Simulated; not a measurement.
**Cd/SiC/Cd: the effect of an inserted layer**

The clean Cd/SiC/Cd junction against two with a changed interface. Both electrodes are Cd hcp(0001); the barrier is SiC wurtzite(0001) (whole bilayers). In the first transport cell, after relaxation, the nearest pair of electrode and barrier is Cd–C at 2.26 Å, along the normal, at the lower face and Cd–Si at 3.14 Å, at a slant, at the upper one. Added layers are forced onto the same net, whatever their own spacing. All share a net of side 3.03 Å, which strains the lower electrode by +0.0 % and the barrier by -1.9 %, against typed lattice constants near PBE's. The first steps treat the bulk electrodes alone.

Main program and level: unnamed code; PBE DFT, plane waves, PAW files, in the first sound run; inputs show where later runs differ.

This is a report of a sequence of runs, with most program output left out.

### Step 1. The structure

It takes space group P6_3/mmc (No. 194, hexagonal). Conventional cell: a = 3.030 Å, b = 3.030 Å, c = 5.700 Å, α = 90.00°, β = 90.00°, γ = 120.00°. Cd has 12 Cd at 3.03 to 3.34 Å nearest.

### Step 2. The strained electrode

The electrode is held to the junction's net and relaxed along the normal; its spacing is used for the ideal lead layers.

File input.yaml:

```yaml
crystal:
  lattice:
    - [3.03, 0.0, 0.0]
    - [-1.515, 2.6240569735, 0.0]
    - [0.0, 0.0, 5.7]
  atoms:
    - { symbol: Cd, position: [0.0, 0.0, 0.0] }
    - { symbol: Cd, position: [0.3333333333, 0.6666666667, 0.5] }
kpoints:
  mp_grid: { grid: [12, 12, 6] }
scf:
  occupations: { method: fermi_dirac, width: 0.1 }
  max_iter: 150
hamiltonian:
  xc: pbe
relax:
  f_tol: 0.01
  max_steps: 40
  cell: { fix: [a, b, angles] }
```

Command:

```sh
> dft run input.yaml --threads 4 --pin off --max-ram 10240MiB --backend cpu --events-out ev --progress --plain --runs-dir out
```

It took 12 s on 4 threads of Intel Xeon at 2.50GHz (Skylake/Cascade Lake), shared host; peak memory 0.4 GiB.

Step by step:

| step | energy less that of the first step (eV) | largest force component (eV/Å) | pressure (GPa) | volume (Å³) |
| --- | --- | --- | --- | --- |
| 1 | 0.0000 | 0.0000 | 0.43 | 45.32 |
| 2 | -0.0059 | 0.0000 | -0.24 | 46.14 |
| 3 | -0.0072 | 0.0000 | -0.69 | 46.77 |
| 4* | -0.0077 | 0.0000 | -0.70 | 46.77 |

Relaxation steps marked * repeat the geometry before them on a plane-wave basis chosen anew for their cell, so energy and pressure can jump there.

The run keeps the 24 symmetry operations that it works with, so distortions that break them were not tested.

```
conventional cell, symmetrised  before  after  change
                         a (Å)   3.030  3.030  +0.0 %
                         b (Å)   3.030  3.030  +0.0 %
                         c (Å)   5.700  5.882  +3.2 %
              volume (Å³/atom)   22.66  23.39  +3.2 %
```

Final coordinates:

```xyz
2
Lattice="3.0300 0.0000 0.0000 -1.5150 2.6241 0.0000 0.0000 0.0000 5.8825" Properties=species:S:1:pos:R:3 pbc="T T T"
Cd    0.0000    0.0000    0.0000
Cd    0.0000    1.7494    2.9412
```

Numbers from this step:

```yaml
free_energy: -16508.9208 eV
fermi_energy: 13.29 eV
pressure: -0.7003 GPa
```

The cell grew by 3.2 % in volume.

### Step 3. Relaxing the interfaces, 16 atoms

System of this step: Cd/SiC/Cd. The cell holds 16 atoms: 8 Cd, 4 C and 4 Si. Its edges and angles: a = 3.030 Å, b = 3.030 Å, c = 45.614 Å, α = 90.0°, β = 90.0°, γ = 120.0°. Vacuum lies along c.

Tunnelling depends exponentially on distance, so the interfaces are relaxed first. A short slab in vacuum serves: only the barrier and the layers next to it are taken over, and later cells can add or drop layers in the barrier's middle. The dipole correction removes the field that unlike faces would set up across the vacuum.

File input.yaml:

```yaml
crystal:
  lattice:
    - [3.03, 0.0, 0.0]
    - [-1.515, 2.6240569735, 0.0]
    - [0.0, 0.0, 45.6139156078]
  atoms:
    - { symbol: Cd, position: [0.0, 0.0, 0.1753850748] }
    - { symbol: Cd, position: [0.33333333, 0.66666667, 0.2378660077] }
    - { symbol: Cd, position: [0.0, 0.0, 0.3003469406] }
    - { symbol: Cd, position: [0.33333333, 0.66666667, 0.3628278735] }
    - { symbol: C, position: [0.33333333, 0.66666667, 0.4121549257] }
    - { symbol: Si, position: [0.66666667, 0.33333333, 0.4260122376] }
    - { symbol: C, position: [0.66666667, 0.33333333, 0.4684854616] }
    - { symbol: Si, position: [0.33333333, 0.66666667, 0.4823427735] }
    - { symbol: C, position: [0.33333333, 0.66666667, 0.5248159975] }
    - { symbol: Si, position: [0.66666667, 0.33333333, 0.5386733094] }
    - { symbol: C, position: [0.66666667, 0.33333333, 0.5811465334] }
    - { symbol: Si, position: [0.33333333, 0.66666667, 0.5950038453] }
    - { symbol: Cd, position: [0.66666667, 0.33333333, 0.6371721265] }
    - { symbol: Cd, position: [0.33333333, 0.66666667, 0.6996530594] }
    - { symbol: Cd, position: [0.66666667, 0.33333333, 0.7621339923] }
    - { symbol: Cd, position: [0.33333333, 0.66666667, 0.8246149252] }
kpoints:
  mp_grid: { grid: [8, 8, 1] }
scf:
  occupations: { method: fermi_dirac, width: 0.1 }
  max_iter: 150
hamiltonian:
  xc: pbe
efield:
  axis: 3
  dipole_correction: true
relax:
  f_tol: 0.04
  max_steps: 60
output:
  forces: true
```

Elapsed: 2.8 min, on 4 threads; peak memory 1.2 GiB; 6.4 min of CPU time.

Step by step:

```csv
step,energy less that of the first step (eV),largest force component (eV/Å)
1,0.0000,3.2565
2,-0.6099,1.3176
3,-0.8436,0.2040
4,-0.8943,0.1070
5,-0.8925,0.4499
6,-0.9026,0.0326
7,-0.9055,0.0545
8,-0.9061,0.0156
```

Relaxation step 5 was tried and not accepted.

Forces are held to the 6 operations that the run works with; a distortion that breaks them can't arise in this run.

The atoms that moved most (Å):

```csv
atom,dx,dy,dz,length
Cd13,0.000,0.000,0.435,0.435
Cd2,0.000,0.000,0.354,0.354
Cd14,0.000,0.000,0.296,0.296
Cd1,0.000,0.000,0.292,0.292
Si10,0.000,0.000,-0.254,0.254
C11,0.000,0.000,-0.247,0.247
Si12,0.000,0.000,-0.245,0.245
C9,0.000,0.000,-0.232,0.232
```

This step gave:

```yaml
free_energy: -69581.7891 eV
fermi_energy: 8.268 eV
```

The largest force component on a free atom ends at 0.016 eV/Å. At one or more of this run's solves the program warned of density in the dipole ramp over its bound, where dipole, forces and levels can be off.

### Step 4. The open system: T(E), inserted clean, atomic planes in the barrier 8

This step: PBE DFT, plane waves, PAW files; ballistic transmission by layer matching between semi-infinite leads.

System of this step: Cd/SiC/Cd. The cell holds 30 atoms: 22 Cd, 4 C and 4 Si. Cell: a = 3.030 Å, b = 3.030 Å, c = 85.316 Å, α = 90.0°, β = 90.0°, γ = 120.0°. Regions: left electrode, 11 atoms (11 Cd); barrier, 8 atoms (4 C and 4 Si); right electrode, 11 atoms (11 Cd). Vacuum lies along c.

The relaxed core is set between ideal electrode layers (this cell holds 8 atomic planes between the electrodes; where that differs from the relaxed slab, whole periods were copied in or cut out without a new relaxation), which the solver continues as semi-infinite leads. A wide energy window on a coarse mesh (12×12) shows where the Fermi level lies against the barrier's bands; the projected density of states shows how far the metals' states reach in.

File input.yaml:

```yaml
crystal:
  lattice:
    - [3.03, 0.0, 0.0]
    - [-1.515, 2.6240569735, 0.0]
    - [0.0, 0.0, 85.316337482]
  atoms:
    - { symbol: Cd, position: [0.33333333, 0.66666667, 0.0820475914] }
    - { symbol: Cd, position: [0.0, 0.0, 0.1165220009] }
    - { symbol: Cd, position: [0.33333333, 0.66666667, 0.1509964103] }
    - { symbol: Cd, position: [0.0, 0.0, 0.1854708197] }
    - { symbol: Cd, position: [0.33333333, 0.66666667, 0.2199452292] }
    - { symbol: Cd, position: [0.0, 0.0, 0.2544196386] }
    - { symbol: Cd, position: [0.33333333, 0.66666667, 0.288894048] }
    - { symbol: Cd, position: [0.0, 0.0, 0.3233684575] }
[... 18 atom lines left out ...]
    - { symbol: Cd, position: [0.33333333, 0.66666667, 0.8145291803] }
    - { symbol: Cd, position: [0.66666667, 0.33333333, 0.8490035897] }
    - { symbol: Cd, position: [0.33333333, 0.66666667, 0.8834779991] }
    - { symbol: Cd, position: [0.66666667, 0.33333333, 0.9179524086] }
kpoints:
  mp_grid: { grid: [12, 12, 1] }
scf:
  occupations: { method: fermi_dirac, width: 0.1 }
  max_iter: 150
hamiltonian:
  xc: pbe
output:
  transmission:
    kmesh: [12, 12]
    e_range: [-2.5, 2.5]
    de: 0.1
    leads: [[4, 6], [24, 26]]
  dos: { projected: true, e_range: [-6, 5], de: 0.05 }
  write_potential: true
  write_density: true
  volumetric_format: npy
```

Run time: 6.4 min. Hardware: 4 threads; peak memory 5.9 GiB.

This step gave:

```yaml
free_energy: -185144.2973 eV
fermi_energy: 10.91 eV
level_to_which_the_leads_are_filled: 0 eV from the Fermi level
transmission_at_the_fermi_level_a_spin_zone_mean: 0.008535
channels_of_the_lower_lead: 0.6319
channels_of_the_upper_lead: 0.6319
potential_step_in_the_lower_lead: 59.1 meV
potential_step_in_the_upper_lead: 37.6 meV
```

One spin. The transmission, zone mean by energy, zero at the Fermi level:

```csv
energy (eV),"transmission, zone mean"
-2.50,0.212
-2.30,0.174
-2.00,0.173
-1.80,0.162
-1.70,0.184
-1.50,0.104
-1.30,0.122
-1.20,0.178
-1.10,0.145
-0.80,0.0718
-0.60,0.0308
-0.40,0.0172
-0.10,0.00949
0.00,0.00853
0.10,0.00763
0.40,0.00904
0.60,0.00637
0.80,0.00662
1.10,0.00776
1.30,0.0101
1.50,0.0113
1.80,0.0121
2.00,0.0143
2.30,0.0308
2.50,0.0531
```

One spin. The open channels, zone mean by energy, zero at the Fermi level:

```csv
energy (eV),lower lead,upper lead
-2.50,0.674,0.674
-2.40,0.674,0.674
-2.20,0.632,0.632
-2.10,0.694,0.694
-2.00,0.694,0.694
-1.80,0.611,0.694
-1.70,0.715,0.715
-1.60,0.715,0.715
-1.40,0.736,0.757
-1.30,0.799,0.715
-1.10,0.799,0.799
-1.00,0.799,0.799
-0.90,0.840,0.799
-0.70,0.674,0.674
-0.60,0.507,0.590
-0.50,0.507,0.507
-0.30,0.549,0.549
-0.20,0.549,0.549
-0.10,0.632,0.611
0.00,0.632,0.632
0.10,0.660,0.660
0.20,0.826,0.826
0.30,0.910,0.910
0.50,0.924,1.01
0.60,0.757,0.757
0.70,0.799,0.799
0.90,0.965,0.965
1.00,1.13,1.13
1.10,1.10,1.10
1.30,1.13,1.13
1.40,1.13,1.13
1.60,1.11,1.11
1.70,1.11,1.11
1.80,1.19,1.19
2.00,1.24,1.24
2.10,1.24,1.24
2.20,1.11,1.15
2.40,1.32,1.40
2.50,1.36,1.36
```

Transmission over k1 and k2. At 0.0000 eV from the Fermi level.

Ten even steps from '0' (0.0000) to '9' (0.0774):
```
000000000000
000000000000
000000000000
000035300000
000058850000
100038983000
000005885000
000000353000
000000000000
000000000000
000000000000
100000100000
```
Columns: k1 (b1) from -0.5 to 0.417; rows upwards: k2 (b2) from -0.5 to 0.417.

Open channels of the lower lead over k1 and k2. At 0.0000 eV from the Fermi level.

Ten even steps from '0' (0.00) to '9' (2.00):
```
000000000550
500555005505
505555550555
505555555050
005555555500
900555555500
000555555550
505055555550
555505555550
550550055500
005500000000
905550905550
```
Columns: k1 (b1) from -0.5 to 0.417; rows upwards: k2 (b2) from -0.5 to 0.417.

Projected DOS an atom over height of the atomic layer and energy from the Fermi level. Layers: Cd Cd Cd Cd Cd Cd Cd Cd Cd Cd Cd C Si C Si C Si C Si Cd Cd Cd Cd Cd Cd Cd Cd Cd Cd Cd; projections on atoms miss part of the total, and the computed bands can run out at the top of the range; a column is the mean of 2 neighbouring layers, the last of those left over.

Ten even steps from '_' (0.017 states/eV) to '@' (0.630 states/eV), each cell a mean:
```
__________..--====::__________
__________::--==++--__________
__________..----==--__________
__________....--==::__________
__________..__..--::__________
............____..............
........::..____..::..........
::..::::::..______::..::::::::
::::::::::..______--::::::::::
..::::::..::____..**--..::::..
..______..--______--....__..__
::........++::____::........::
::::::::::**==::__::::::::::::
----------@@##==::::::--------
----------%%%%##++------------
----------**%%%%**------------
----------**%%%%**==----------
==--------==**%%%%==--------==
==--------++**####----------==
----------==++**##------------
--::----::--====++------------
::::::::::====++**--::::::::::
```
Columns: height of the atomic layer (Å) from 8.47 to 76.8 (not evenly spaced); rows upwards: energy from the Fermi level (eV) from -6 to 5.

At the Fermi level the transmission is 0.0085, as a zone mean for one spin on this coarse mesh. At the Fermi level the layers of this cell's barrier hold from 0.018 to 0.47 states an eV and atom. In the worse lead the potential repeats within 59 meV, which the program flags as too much for a lead, so G carries that doubt.

### Step 5. Conductance on a fine mesh, inserted clean, atomic planes in the barrier 8

The conductance needs T(E) within ten thermal energies of the Fermi level, on steps under 1.5 kT, and a finer mesh (30×30), since the current can rest on few wavevectors.

input.yaml, as its differences from that of step 4:

```diff
@@ -45,9 +45,5 @@
   transmission:
-    kmesh: [12, 12]
-    e_range: [-2.5, 2.5]
-    de: 0.1
+    kmesh: [30, 30]
+    e_range: [-0.26, 0.27]
+    de: 0.0375
     leads: [[4, 6], [24, 26]]
-  dos: { projected: true, e_range: [-6, 5], de: 0.05 }
-  write_potential: true
-  write_density: true
-  volumetric_format: npy
```

It took 6.4 min on 4 threads; peak memory 4.9 GiB; 24 min of CPU time.

This step gave:

```
transmission at the Fermi level (a spin, zone mean) : 0.008381
channels of the lower lead                          : 0.6211
channels of the upper lead                          : 0.6078
ballistic conductance of the lower lead             : 6.07e14 S/m²
ballistic conductance of the upper lead             : 6.04e14 S/m²
junction conductance                                : 8.24e12 S/m²
error estimates by source, in the log's order       : 0.2, 0.1, 4.4, 20.5, 16.9 %
resistance-area product beyond the leads            : 0.1198 Ω um²
```

One spin. Transmission, zone mean against energy, zero at the Fermi level:

| energy (eV) | transmission, zone mean |
| --- | --- |
| -0.260 | 0.0132 |
| -0.223 | 0.0122 |
| -0.185 | 0.0113 |
| -0.147 | 0.0105 |
| -0.110 | 0.00976 |
| -0.072 | 0.00915 |
| -0.035 | 0.00876 |
| 0.003 | 0.00838 |
| 0.040 | 0.00802 |
| 0.077 | 0.00781 |
| 0.115 | 0.00754 |
| 0.152 | 0.00734 |
| 0.190 | 0.00746 |
| 0.228 | 0.00747 |
| 0.265 | 0.00753 |

One spin. Open channels, zone mean against energy, zero at the Fermi level:

| energy (eV) | lower lead | upper lead |
| --- | --- | --- |
| -0.260 | 0.628 | 0.641 |
| -0.223 | 0.628 | 0.628 |
| -0.185 | 0.628 | 0.628 |
| -0.147 | 0.621 | 0.628 |
| -0.110 | 0.621 | 0.621 |
| -0.072 | 0.594 | 0.594 |
| -0.035 | 0.608 | 0.621 |
| 0.003 | 0.621 | 0.608 |
| 0.040 | 0.639 | 0.626 |
| 0.077 | 0.626 | 0.639 |
| 0.115 | 0.626 | 0.626 |
| 0.152 | 0.679 | 0.639 |
| 0.190 | 0.692 | 0.692 |
| 0.228 | 0.732 | 0.732 |
| 0.265 | 0.799 | 0.732 |

Transmission over k1 and k2. At 0.0025 eV from the Fermi level.

Ten even steps from '_' (0.0000) to '@' (0.0770), each cell a mean:
```
____________________________________________________________
________________________________________________..__________
____________________________________________________..______
____________________________________________________________
____________..__________________________________..______..__
__________..________........________________________________
__________________..--======--::..__________________________
________________..--==++******++==::..______________________
________________..--++##%%%%%%%%##++--..____________________
__________________--++##%%@@@@@@@@##**==..________________..
..__________..____..==**%%@@@@@@@@@@##++--..________________
__..________________::==**%%@@@@@@@@%%##++::________________
______________________::==**##%%@@%%%%##++--..______________
________________________..--++**######**++--..______________
____________________________..--========--::..______________
________________________________..::::::....______..________
____..______..______________________________________________
____..______________________________________________________
____________________________________________________________
____________..______________________________________________
____________....____________________________________________
....________________________....____________________________
```
Columns: k1 (b1) from -0.5 to 0.467; rows upwards: k2 (b2) from -0.5 to 0.467.

G = 8.2e12 S/m² (1/G = 0.121 Ω µm²). The largest error estimate is 20 %, from the leads' potential steps. In the worse lead the potential repeats within 59 meV, which the program flags as too much for a lead, so G carries that doubt. By hand, Landauer's formula with T at one energy: G = (e²/h) ΣT / A = 3.874e-5 S × 0.0168 / 7.951 Å² = 8.2e12 S/m², with T summed over both spins. The printed value averages T over the Fermi window and is 1.0 times this.

(Continued in part 2 of 3.)

[Logs are printed without paths, hosts, clocks, repeated set-up lines and the standing remarks that a program may print on its own settings, such as how far it seeks lower states.]

[Hosts, paths, dates, database ids (printed as entryN), source tags and the programs' standing remarks are cut or masked in the printed files.]
